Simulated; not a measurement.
# NaGeH3 (model cell, started as cubic perovskite with Ge in the octahedra), mode at q = (0, 0, -0.5) of 1337.7i cm⁻¹, pattern of space group no. 11: energy from the parent against largest atomic shift, fitted and tested on a withheld row

System: NaGeH3 (model cell, started as cubic perovskite with Ge in the octahedra), mode at q = (0, 0, -0.5) of 1337.7i cm⁻¹, pattern of space group no. 11, 2 Na, 2 Ge and 6 H in the cell. Cell as run: a = 3.923, b = 3.923, c = 7.846 Å, angles 90.0, 90.0, 90.0°, 10 atoms. From the study “What NaGeH3 (model cell, started as cubic perovskite with Ge in the octahedra) distorts into”.

Method: DFT PBE, scalar-relativistic, plane waves, PAW. Settings shared by all rows: cutoff 420 eV. Each path keeps the symmetry of its pattern, so a lower phase may lie along a pattern not tried. The volume moved by more than a tenth on the k mesh of the start, so the energy gain is rough. A phonon run warned that its eigensolver left some bands unconverged in a pass. The starting cell was built on a prototype and not taken from a measurement, so the phase need not exist.

Results; the value marked ? is withheld:

```
largest atomic shift (Å)  energy from the parent (meV/atom)
                       0                                0.0
                    0.04                               -1.2
                    0.08                               -4.5
                    0.14                              -11.2
                    0.22                              -21.0
                    0.32                                  ?
                    0.45                              -13.4
                     0.6                               78.2
```

Fit the rows given and predict the energy from the parent at largest atomic shift = 0.32 Å.

**Law.** Measured from the parent, where it is zero, the energy is expanded in even powers of the amplitude, as for a mode whose two signs are alike. In symbols, E = c2 u² + c4 u⁴ + c6 u⁶, with energy from the parent in meV/atom.

**Fit.** Least squares on 6 rows gives c2 = -587.281, c4 = 3011.67 and c6 = -2158.33.

```
largest atomic shift (Å)  computed     fit  computed − fit
                    0.04      -1.2   -0.93           -0.27
                    0.08      -4.5   -3.64           -0.86
                    0.14     -11.2  -10.37           -0.83
                    0.22     -21.0  -21.61            0.61
                    0.45     -13.4  -13.35           -0.05
                     0.6      78.2   78.19            0.01
```

The quadratic term is negative, so the parent is unstable along this mode; the fit's minimum lies at u = 0.333 Å, 31 meV/atom down.

**Prediction.** At largest atomic shift = 0.32 Å the law predicts -30.88 meV/atom. The computed value is -28.2 meV/atom, 2.68 above the prediction (8.7 % of it). The row lies between fitted rows, so this is an interpolation. The miss is 4.8 times the rms residual of the fit, 0.56.

So the prediction fails: the law follows the fitted rows but not this one.

Measured cost of this study's runs, whether or not they are used above (PBE, NaGeH3, cutoff 420 eV), all on 8 threads of Arm Neoverse V2, shared host:

| run | atoms | k-mesh | q-mesh | runs | wall time |
| --- | --- | --- | --- | --- | --- |
| SCF | 5 | 4×4×4 | – | 1 | 0.32 s |
| cell relaxation | 5 | 8×8×8 to 12×12×12 | – | 3 | 1.6 to 4 s each |
| DFPT phonons | 5 | 12×12×12 | various | 2 | 20 s to 8.6 min each |
| SCF | 10 | 10×6×6 to 10×10×6 | – | 33 | 1.5 to 5.5 s each |
| cell relaxation | 10 | 6×6×4 to 10×10×6 | – | 6 | 11 to 87 s each |
| DFPT phonons | 10 | 6×6×4 to 8×8×8 | – | 3 | 1.8 to 2.2 min each |
| SCF | 20 | 10×6×6 | – | 8 | 7.5 to 11 s each |
| cell relaxation | 20 | 10×6×6 | – | 1 | 2.1 min |

[Logs are printed without paths, hosts, clocks, repeated set-up lines and the standing remarks that a program may print on its own settings, such as how far it seeks lower states.]

[Hosts, paths, dates, database ids (printed as entryN), source tags and the programs' standing remarks are cut or masked in the printed files.]
